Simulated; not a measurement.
# PtSeS (1T monolayer): band gap by G0W0 on LDA

Wanted: the gap of PtSeS (1T monolayer) with a many-body correction, and the time that it takes.

Calculated with an electronic-structure code; LDA, then G0W0 on it, plane waves, PAW.

**1. The starting structure**

The cell holds 3 atoms: 1 Pt, 1 S and 1 Se. Its edges and angles: a = 3.593 Å, b = 3.593 Å, c = 28.200 Å, α = 90.0°, β = 90.0°, γ = 120.0°. Vacuum lies along c.

The structure was relaxed with LDA. The runs that relaxed it are not among those shown. Spin-orbit coupling is left out unless a step names it. The Coulomb interaction is cut off across the vacuum.

The logs state that the PAW files were generated under PBE.

**2. The LDA band structure**

Levels along a band path and on the mesh show where this functional puts the band edges.

This step: DFT, LDA, plane waves, PAW; PAW set soft_1.

input.yaml

```yaml
crystal:
  lattice:
    - [3.5927882683, 0.0, 0.0]
    - [-1.7963941341, 3.1114459108, 0.0]
    - [0.0, 0.0, 28.2]
  atoms:
    - { symbol: Pt, position: [0.0, 0.0, 0.5023654273] }
    - { symbol: S, position: [0.3333333333, 0.6666666667, 0.5443988322] }
    - { symbol: Se, position: [0.6666666667, 0.3333333333, 0.4556011678] }
  periodic: [true, true, false]
kpoints:
  mp_grid: { grid: [6, 6, 1] }
  band_path:
    path:
      - [0, 0, 0]
      - [0.5, 0, 0]
      - [0.3333333333333, 0.3333333333333, 0]
      - [0, 0, 0]
    npoints: 10
hamiltonian:
  xc: lda
  pseudopotentials: { kind: paw, paw: { folder: soft_1 }, xc_functional: pbe }
scf:
  occupations: { method: fermi_dirac, width: 0.02 }
  n_extra_bands: 5
output:
  eigenvalues: true
  write_density: true
  write_potential: true
  elf: true
  volumetric_format: npy
```

Started as:

```bash
> dft run input.yaml --threads 4 --pin off --max-ram 17510MiB --backend cpu --events-out ev --progress --plain --runs-dir out
```

Numbers of over 12 decimals in the logs are rounded to 6 here.

Log:

```text
scf.n_extra_bands = 5 over 20 filled bands (N_el = 40.0): the run solves 25 bands
Engine: dft, aarch64-unknown-linux-gnu
Pseudopotentials: kind: paw
Pseudopotential: Pt, paw, valence charge 18, recommended cutoff 420 eV (normal), soft_1/Pt.paw
Pseudopotential: S, paw, valence charge 6, recommended cutoff 420 eV (normal), soft_1/S.paw
Pseudopotential: Se, paw, valence charge 16, recommended cutoff 420 eV (normal), soft_1/Se.paw
Functional definition: SPW92
  exchange = slater_x
  correlation = pw_c
Crystal: 3 atoms, lattice volume = 315.241 Å³
Basis set: ecut = 420 eV, 6059 PW (Γ)
Bands: 25, of which v1, the nominal top of the filled ones, is band 20 counted from 1 (19 counted from 0)
Symmetry: 6 space group operations
Space group: P3m1 (ITA 156), of the structure as read, at distance tolerance 6.8e-5 Å
k-points: 7 of 36 (time reversal used)
Non-local potential: Pt, projectors of the file, l = 0: 3, l = 1: 2, l = 2: 2, l = 3: 1
Non-local potential: S, projectors of the file, l = 0: 2, l = 1: 2, l = 2: 1
Non-local potential: Se, projectors of the file, l = 0: 2, l = 1: 2, l = 2: 3, l = 3: 1
PAW form: soft (Blöchl's): semilocal exchange-correlation on the pseudo side does not see the compensation charge
PAW frozen core: Pt, regenerated for the run's functional, and the local potential with it (the file was generated under x = pbe(κ = 0.804, μ = 0.219515), c = pbe(β = 0.066725))
PAW frozen core: S, regenerated for the run's functional, and the local potential with it (the file was generated under x = pbe(κ = 0.804, μ = 0.219515), c = pbe(β = 0.066725))
PAW frozen core: Se, regenerated for the run's functional, and the local potential with it (the file was generated under x = pbe(κ = 0.804, μ = 0.219515), c = pbe(β = 0.066725))
PAW one-centre angular grid: Pt, 590 points (default); XC on 64 Gauss nodes
PAW one-centre angular grid: S, 110 points (default); XC on 64 Gauss nodes
PAW one-centre angular grid: Se, 590 points (default); XC on 64 Gauss nodes
Initial density: superposition of atomic densities (neutral atoms: chi_scale 0, normalization atom)
Initial wavefunctions: pseudopotential atomic-orbital guess
Functional: x = slater, c = lda
SCF iter   1: F=—  HF=-18501.231116 eV  |F-HF|=—  |Δ(HF+E_count)|=         —  Δρ=3.92e-2  dr2=5.66e0  ethr=3.10e-3  ⟨swp⟩=15.4  Hψ=1430  notcnv=0
preconditioner: auto → none  [insulator: Δε(μ)=1.932 eV  Ē_g=9.794 eV  σ=0.020 eV  W_gap=1.00  n_scr=16 (ndim 8)  ℏωp=9.8 eV  f_vac=0.777  D(μ)=0.00/eV (n_scr^D=0)  ε∞_Penn≈2.0]
SCF iter   2: F=—  HF=-18502.324111 eV  |F-HF|=—  |Δ(HF+E_count)|=    1.09e0  Δρ=4.05e-2  dr2=1.41e1  ethr=3.10e-3  ⟨swp⟩=5.3  Hψ=591  notcnv=0  defer=7  recentre
SCF iter   3: F=—  HF=-18500.435073 eV  |F-HF|=—  |Δ(HF+E_count)|=    1.89e0  Δρ=1.52e-2  dr2=3.44e0  ethr=3.10e-3  ⟨swp⟩=5.4  Hψ=532  notcnv=0  defer=6
SCF iter   4: F=—  HF=-18500.113259 eV  |F-HF|=—  |Δ(HF+E_count)|=   3.22e-1  Δρ=1.08e-2  dr2=1.32e-1  ethr=3.10e-3  ⟨swp⟩=4.0  Hψ=360  notcnv=0  defer=7
SCF iter   5: F=—  HF=-18500.086564 eV  |F-HF|=—  |Δ(HF+E_count)|=   2.67e-2  Δρ=2.87e-3  dr2=1.44e-1  ethr=3.30e-4  ⟨swp⟩=4.7  Hψ=348  notcnv=0  defer=7
SCF iter   6: F=—  HF=-18500.072850 eV  |F-HF|=—  |Δ(HF+E_count)|=   1.37e-2  Δρ=8.07e-4  dr2=1.84e-3  ethr=3.30e-4  ⟨swp⟩=3.7  Hψ=232  notcnv=0  defer=7
SCF iter   7: F=—  HF=-18500.074290 eV  |F-HF|=—  |Δ(HF+E_count)|=   1.44e-3  Δρ=5.02e-4  dr2=8.04e-4  ethr=4.61e-6  ⟨swp⟩=3.4  Hψ=459  notcnv=0  defer=7
SCF iter   8: F=—  HF=-18500.074074 eV  |F-HF|=—  |Δ(HF+E_count)|=   2.16e-4  Δρ=3.01e-4  dr2=2.85e-4  ethr=2.01e-6  ⟨swp⟩=2.9  Hψ=252  notcnv=0  defer=7
SCF iter   9: F=—  HF=-18500.074011 eV  |F-HF|=—  |Δ(HF+E_count)|=   6.33e-5  Δρ=1.16e-4  dr2=8.88e-5  ethr=7.13e-7  ⟨swp⟩=3.0  Hψ=367  notcnv=0  defer=7
SCF iter  10: F=—  HF=-18500.074106 eV  |F-HF|=—  |Δ(HF+E_count)|=   9.48e-5  Δρ=4.26e-5  dr2=1.40e-5  ethr=2.22e-7  ⟨swp⟩=3.3  Hψ=316  notcnv=0  defer=7
SCF iter  11: F=—  HF=-18500.074102 eV  |F-HF|=—  |Δ(HF+E_count)|=   3.42e-6  Δρ=6.21e-6  dr2=2.07e-7  ethr=3.50e-8  ⟨swp⟩=3.4  Hψ=366  notcnv=0  defer=7
SCF iter  12: F=-18500.074102 eV  HF=-18500.074102 eV  |F-HF|=2.50e-8  |Δ(HF+E_count)|=   8.17e-8  Δρ=2.18e-6  dr2=2.92e-8  ethr=2.50e-10  ⟨swp⟩=18.4  Hψ=819  notcnv=0
SCF 1 converged in 12 iterations: F = -18500.074102 eV  dr2 = 2.92e-8
  greatest PAW one-centre occupation: 1.000 electrons in one spin orbital (limit 2), on the Se atom at site 2 (counted from 0), in its partial waves of l = 2
NSCF: frozen V_eff on 31 k-points
WARN: The output density's exchange-correlation potential varies sharply where the density is thin. Do not read a vacuum level from v_tot or v_xc, or from such a field of the output density. On a cell that repeats whose density bears no net charge and no dipole along the vacuum's axis use v_es (v_loc + v_h of the components); under efield.dipole_correction with no amplitude use v_es + v_field, which holds any externa [...]
SCF converged after 12 iterations
Free energy (F): -18500.074102 eV
Harris-Foulkes:  -18500.074102 eV  (|F-HF|=2.50e-8)
Internal energy: -18500.074102 eV  (E = F + TS)
E sigma→0 (E₀):  -18500.074102 eV
Fermi energy:    -5.320418 eV
--- Per-component energies (eV) ---
  E_band       = -1345.783194
  E_kinetic    = 814.205404
  E_local      = -81017.792451  (includes V_loc(G=0)·N_el)
  E_nonlocal   = -103.853679
  E_hartree    = 39967.736295
  E_xc         = -403.950419
  E_vxc        = -444.595357  (∫ρ·V_xc dr)
  E_paw        = -11829.750118  (= ΣΔE_a)
  E_vpaw       = -529.235062  (= ΣTr[D̂ρ^β])
  E_aug_tail   = 0.000731  (compensation charges beyond the density's cutoff)
  E_ewald      = 34070.495671
  E_core_change = 2.834466  (= ΣΔE_core)
  E_smearing   = -0.000000  (= −TS)
  E_closure    = -0.000000  (closes the sum)
  Σ components = -18500.074102   (vs F -18500.074102, Δ=0.00e0)
--- Band table (eV; the first three rows and the last of 7) ---
  k-point 0: bands = [... 16 lower, -7.4074, -6.8215, -6.3280, -6.3280, -2.9518, -2.9518, -1.3523 (-1.3525°), -0.6138, ... 1 higher]
  k-point 1: bands = [... 16 lower, -8.1327, -6.6395, -6.3379, -6.1889, -4.3547, -3.3265, -0.6303 (-0.6315°), 0.1249, ... 1 higher]
  k-point 2: bands = [... 16 lower, -8.5444, -7.5708, -7.1048, -6.7134, -4.2285, -3.3767, -0.9377, 0.6427, ... 1 higher]
  k-point 6: bands = [... 16 lower, -9.0207, -8.4810, -7.2371, -6.9501, -4.4939, -3.9769, 0.2955, 2.2315, ... 1 higher]
  ° read free of the cell's end (the report's vacuum.weakly_bound_levels)
```

Run time: 4.8 s. Hardware: 4 threads of Arm Neoverse V2, shared host; peak memory 0.56 GiB; 18 s of CPU time.

This step gave:

| Item | Value |
| --- | --- |
| filled bands | 20 |
| gap | 1.503 eV |
| valence top at | k = (0.133, 0.133, 0.000) |
| conduction bottom at | k = (0.250, 0.000, 0.000) |
| least direct gap | 1.631 eV |
| cell height | 28.20 Å |
| thickness between outer atoms | 2.504 Å |
| ionisation potential (top face) | 6.514 eV |
| electron affinity (top face) | 5.011 eV |

Over mesh and path the gap is 1.503 eV, from k = (0.133, 0.133, 0.000) to k = (0.250, 0.000, 0.000). The least direct gap found is 1.631 eV, at k = (0.200, 0.000, 0.000). On the 6×6×1 mesh alone the same run gives 1.684 eV, so that mesh misses an edge of LDA: 1.684 − 1.503 = +0.181 eV. The program's warnings for this run: xc potential rough in thin density.

Electronic bands along the path, in eV, zero at the top of the highest nominally filled band:

| point | band 17 | band 18 | band 19 | band 20 | band 21 | band 22 | band 23 | band 24 |
| --- | --- | --- | --- | --- | --- | --- | --- | --- |
| Γ | -1.25 | -0.66 | -0.17 | -0.17 | 3.21 | 3.21 | 4.81 | 5.55 |
| halfway | -2.29 | -0.65 | -0.44 | -0.20 | 1.50 | 2.73 | 5.75 | 6.22 |
| M | -2.43 | -2.04 | -2.01 | -1.44 | 2.65 | 2.93 | 4.98 | 6.26 |
| halfway | -2.63 | -2.34 | -1.35 | -0.88 | 2.03 | 2.50 | 5.78 | 7.44 |
| K | -2.86 | -2.32 | -1.08 | -0.79 | 1.67 | 2.18 | 6.46 | 8.39 |
| halfway | -2.34 | -0.95 | -0.71 | -0.02 | 1.83 | 2.01 | 6.36 | 6.73 |
| Γ | -1.25 | -0.66 | -0.17 | -0.17 | 3.21 | 3.21 | 4.81 | 5.55 |

ELF in the ca plane at fractional y = 0.000, with atoms of Pt within 0.2 Å of it. It is the smooth field of the valence electrons, not physical close to the nuclei.

Values, 5 rows by 16 columns, each cell a mean:
```
0.00 0.00 0.00 0.00 0.00 0.01 0.06 0.25 0.50 0.44 0.17 0.02 0.00 0.00 0.00 0.00
0.00 0.00 0.00 0.00 0.00 0.08 0.39 0.52 0.32 0.37 0.47 0.20 0.02 0.00 0.00 0.00
0.00 0.00 0.00 0.00 0.01 0.16 0.60 0.63 0.29 0.43 0.65 0.37 0.04 0.00 0.00 0.00
0.00 0.00 0.00 0.00 0.00 0.05 0.27 0.42 0.35 0.35 0.35 0.12 0.01 0.00 0.00 0.00
0.00 0.00 0.00 0.00 0.00 0.00 0.04 0.25 0.55 0.50 0.16 0.01 0.00 0.00 0.00 0.00
```
Columns run along c (16.0 Å, from fractional 0.20 to 0.76 of the cell), rows up along a (3.6 Å). Atoms in or near the plane, at fractional coordinates: Pt at (0.50, 0.00).

Valence density in the ca plane at fractional y = 0.000, with atoms of Pt within 0.2 Å of it. It is the smooth field of the valence electrons, not physical close to the nuclei.

Ten steps, logarithmic in the rise over the least value, from '0' (0 e/Å³) to '9' (11 e/Å³), each cell a mean:
```
00000000000000001258998521000000000000000000
00000000000000011235775321000000000000000000
00000000000000012233343322100000000000000000
00000000000000122332222332100000000000000000
00000000000000123332222332100000000000000000
00000000000000112333333322100000000000000000
00000000000000011234554321100000000000000000
00000000000000001247887421000000000000000000
00000000000000001258998631000000000000000000
```
Columns run along c (16.0 Å, from fractional 0.24 to 0.81 of the cell), rows up along a (3.6 Å). Atoms in or near the plane, at fractional coordinates: Pt at (0.50, 0.00).

**3. The quasiparticle correction**

G0W0 replaces the xc potential by a self-energy built once from the orbitals of the start. Levels are corrected in the window of bands that the input names, at points of the mesh.

This step: G0W0 on LDA, plane waves, PAW; PAW set soft_1.

input.yaml, the sections that differ from step 2:

```yaml
kpoints:
  mp_grid: { grid: [6, 6, 1] }
scf:
  occupations: { method: fixed }
  convergence: { dr2_threshold: 1.0e-10 }
gw:
  n_empty_bands: 375
  ecut_chi: 65.0
  qp_bands: [v2, c2]
  qp_kpoints: band_edges
  screening: { model: contour_deformation }
# crystal, hamiltonian: as in step 2
# output: removed
```

Log:

```text
[...]
Crystal: 3 atoms, lattice volume = 315.241 Å³
Basis set: ecut = 420 eV, 6059 PW (Γ)
Bands: 24, of which v1, the nominal top of the filled ones, is band 20 counted from 1 (19 counted from 0)
Symmetry: 6 space group operations
[...]
k-points: 7 of 36 (time reversal used)
[...]
SCF iter   1: F=—  HF=-18501.231191 eV  |F-HF|=—  |Δ(HF+E_count)|=         —  Δρ=3.90e-2  dr2=5.57e0  ethr=3.10e-3  ⟨swp⟩=6.9  Hψ=891  notcnv=0  defer=13
[...]
SCF iter  16: F=-18500.074102 eV  HF=-18500.074102 eV  |F-HF|=1.82e-11  |Δ(HF+E_count)|=  6.55e-11  Δρ=6.06e-8  dr2=1.36e-11  ethr=1.00e-12  ⟨swp⟩=16.1  Hψ=984  notcnv=0
SCF 1 converged in 16 iterations: F = -18500.074102 eV  dr2 = 1.36e-11
[...]
NSCF: frozen V_eff on 7 k-points
G₀W₀ screening: q 1/7
[... further progress lines ...]
SCF converged after 16 iterations
Free energy (F): -18500.074102 eV
[...]
Internal energy: -18500.074102 eV  (E = F + TS)
E sigma→0 (E₀):  -18500.074102 eV
Fermi energy:    -6.178058 eV
[...]
--- Band table (eV; the first three rows and the last of 7) ---
  k-point 0: bands = [... 16 lower, -7.4075, -6.8215, -6.3281, -6.3281, -2.9519, -2.9519, -1.3523, -0.6138]
  k-point 1: bands = [... 16 lower, -8.1328, -6.6395, -6.3379, -6.1890, -4.3548, -3.3265, -0.6303, 0.1249]
  k-point 2: bands = [... 16 lower, -8.5445, -7.5708, -7.1049, -6.7135, -4.2285, -3.3768, -0.9377, 0.6427]
  k-point 6: bands = [... 16 lower, -9.0208, -8.4811, -7.2372, -6.9502, -4.4939, -3.9770, 0.2954, 2.2315]
--- G₀W₀: contour deformation, 7 samples at zero and on the imaginary axis and 1 off it, 36 q-points, 375 empty bands' worth ---
  eigenvalues of the whole cell's RPA ε∞ on this k-mesh (on a slab, of 1 + 4πα/V) = 1.1582, 4.0023, 4.0023; static W/v taken at q = 0 is 0.469661
  gw.qp_kpoints: band_edges: 6 of 7 stored k-points solved, in 1 pass; an edge of the gap read off the rows below is read off those points alone
    valence top: of the k-points left out ik 3 came nearest to being solved in a further pass, in band 20 (counted from 1, as in the quasiparticle table): it holds the edge there only if its correction is more favourable than any solved in that band by at least 1.365 eV; those differ by 0.081 eV
    conduction bottom: of the k-points left out ik 3 came nearest to being solved in a further pass, in band 21 (counted from 1, as in the quasiparticle table): it holds the edge there only if its correction is more favourable than any solved in that band by at least 0.978 eV; those differ by 0.027 eV
    ik  band        ε_KS         Σx   Σc(E_QP)       V_xc       Z   E_QP_lin       E_QP  E_QP is
     0    19     -6.3281   -18.2004     1.4273   -16.7032  0.7149    -6.3981    -6.3979  root
     0    20     -6.3281   -18.2004     1.4273   -16.7032  0.7149    -6.3981    -6.3979  root
     0    21     -2.9519   -16.9745    -3.2471   -21.0688  0.6780    -2.0635    -2.1048  root
     0    22     -2.9519   -16.9745    -3.2471   -21.0688  0.6780    -2.0635    -2.1048  root
     1    19     -6.3379   -20.1000     1.8277   -18.1977  0.7161    -6.4127    -6.4125  root
     1    20     -6.1890   -21.0854     2.2615   -18.6974  0.7062    -6.3162    -6.3156  root
     1    21     -4.3548   -16.1112    -2.6857   -19.6282  0.7260    -3.4940    -3.5234  root
     1    22     -3.3265   -16.3338    -3.2337   -20.4258  0.6960    -2.4216    -2.4682  root
     2    19     -7.1049   -22.1576     2.5453   -19.5083  0.7057    -7.2093    -7.2089  root
     2    20     -6.7135   -21.1287     2.4834   -18.4944  0.6976    -6.8654    -6.8644  root
     2    21     -4.2285   -16.4062    -2.7997   -20.0376  0.7192    -3.3654    -3.3968  root
     2    22     -3.3768   -16.3046    -3.3135   -20.4752  0.6944    -2.4700    -2.5197  root
     4    19     -6.8746   -24.0036     2.9915   -20.8892  0.7020    -6.9981    -6.9975  root
     4    20     -6.1781   -20.2975     2.0838   -18.0819  0.7090    -6.3105    -6.3099  root
     4    21     -4.3277   -15.2617    -2.8885   -18.9762  0.7224    -3.4717    -3.5017  root
     4    22     -4.1554   -16.1380    -3.0038   -20.0021  0.7184    -3.2599    -3.2951  root
     5    19     -7.6402   -22.2477     3.0451   -19.0471  0.6756    -7.7976    -7.7956  root
     5    20     -6.7398   -22.8890     2.7529   -20.0078  0.7017    -6.8687    -6.8680  root
     5    21     -4.2648   -15.7379    -2.8977   -19.4554  0.7185    -3.4144    -3.4450  root
     5    22     -3.6545   -16.7405    -3.3541   -20.9722  0.7019    -2.7261    -2.7769  root
     6    19     -7.2372   -25.3429     3.3671   -21.8482  0.6985    -7.3656    -7.3649  root
     6    20     -6.9502   -25.3900     3.4252   -21.8340  0.6927    -7.0818    -7.0810  root
     6    21     -4.4939   -15.8100    -2.9688   -19.6067  0.7182    -3.6359    -3.6661  root
     6    22     -3.9770   -15.9483    -3.1928   -20.0107  0.7132    -3.0689    -3.1075  root
```

It took 2.9 min on 4 threads; peak memory 3.5 GiB.

This step gave:

* bands summed: 395
* plane waves in the screening matrix: 391
* q-points in the mesh: 36
* G0W0 gap over the corrected points: 2.644 eV
* k of the valence top: 0.1667, 0.1667, 0
* k of the conduction bottom: 0.3333, 0.3333, 0
* starting gap on the mesh: 1.684 eV
* Z at the valence top: 0.7090
* Z at the conduction bottom: 0.7182
* least direct G0W0 gap over the corrected points: 2.792 eV

Over 6 of 7 irreducible mesh points the G0W0 gap is 2.644 eV, from k = (0.167, 0.167, 0.000) to k = (0.333, 0.333, 0.000). The LDA gap of this run on the mesh is 1.684 eV. The two states that bound the G0W0 gap lie that far apart at the start, so the correction of the gap is 2.644 − 1.684 = +0.960 eV.

Labels follow the order of the start: v1 is the top filled band, c1 the lowest empty one; levels that stay degenerate share a row, the window can cut a multiplet, doubted levels are not marked in this list, bands outside the window were not corrected, and the list may be a part of the corrected levels. The levels before and after the correction (eV, zero at the valence-band top of each column):

|  | conduction bottom | valence top |
| --- | --- | --- |
| Kohn-Sham | 1.68 | 0.00 |
| G0W0 | 2.64 | 0.00 |

|  | level | occupation | energy (eV) |
| --- | --- | --- | --- |
| Kohn-Sham | (0.167 0.167 0) v2 | 2 | -0.697 |
| Kohn-Sham | (0.167 0.167 0) v1 | 2 | 0.000 |
| Kohn-Sham | (0.167 0.167 0) c1 | 0 | 1.850 |
| Kohn-Sham | (0.167 0.167 0) c2 | 0 | 2.023 |
| Kohn-Sham | (0.333 0.333 0) v2 | 2 | -1.059 |
| Kohn-Sham | (0.333 0.333 0) v1 | 2 | -0.772 |
| Kohn-Sham | (0.333 0.333 0) c1 | 0 | 1.684 |
| Kohn-Sham | (0.333 0.333 0) c2 | 0 | 2.201 |
| G0W0 | (0.167 0.167 0) v2 | 2 | -0.688 |
| G0W0 | (0.167 0.167 0) v1 | 2 | 0.000 |
| G0W0 | (0.167 0.167 0) c1 | 0 | 2.808 |
| G0W0 | (0.167 0.167 0) c2 | 0 | 3.015 |
| G0W0 | (0.333 0.333 0) v2 | 2 | -1.055 |
| G0W0 | (0.333 0.333 0) v1 | 2 | -0.771 |
| G0W0 | (0.333 0.333 0) c1 | 0 | 2.644 |
| G0W0 | (0.333 0.333 0) c2 | 0 | 3.202 |

The parts of the quasiparticle energy for the two states that bound the G0W0 gap, in eV on the run's own scale (QP = start + Σx + Σc − Vxc, with Σc at the quasiparticle energy):

| edge | k | band | start | Σx | Σc | Vxc | Z | QP |
| --- | --- | --- | --- | --- | --- | --- | --- | --- |
| valence top | (0.167, 0.167, 0.000) | 20 | −6.178 | −20.297 | 2.084 | −18.082 | 0.709 | −6.310 |
| conduction bottom | (0.333, 0.333, 0.000) | 21 | −4.494 | −15.810 | −2.969 | −19.607 | 0.718 | −3.666 |

[end of part 1 of 2]

[Paths, hosts, dates, memory and timing lines, banners, echoed tables and standing remarks are left out of the program output.]

[Logs are printed without paths, hosts, clocks, repeated set-up lines and the standing remarks that a program may print on its own settings, such as how far it seeks lower states.]

[Runs of the session that timed out or met a known fault of the program may be left out.]

[Cells called generated may have been cut or substituted from an entry of the Crystallography Open Database or the Materials Project.]

[Hosts, paths, dates, database ids (printed as entryN), source tags and the programs' standing remarks are cut or masked in the printed files.]
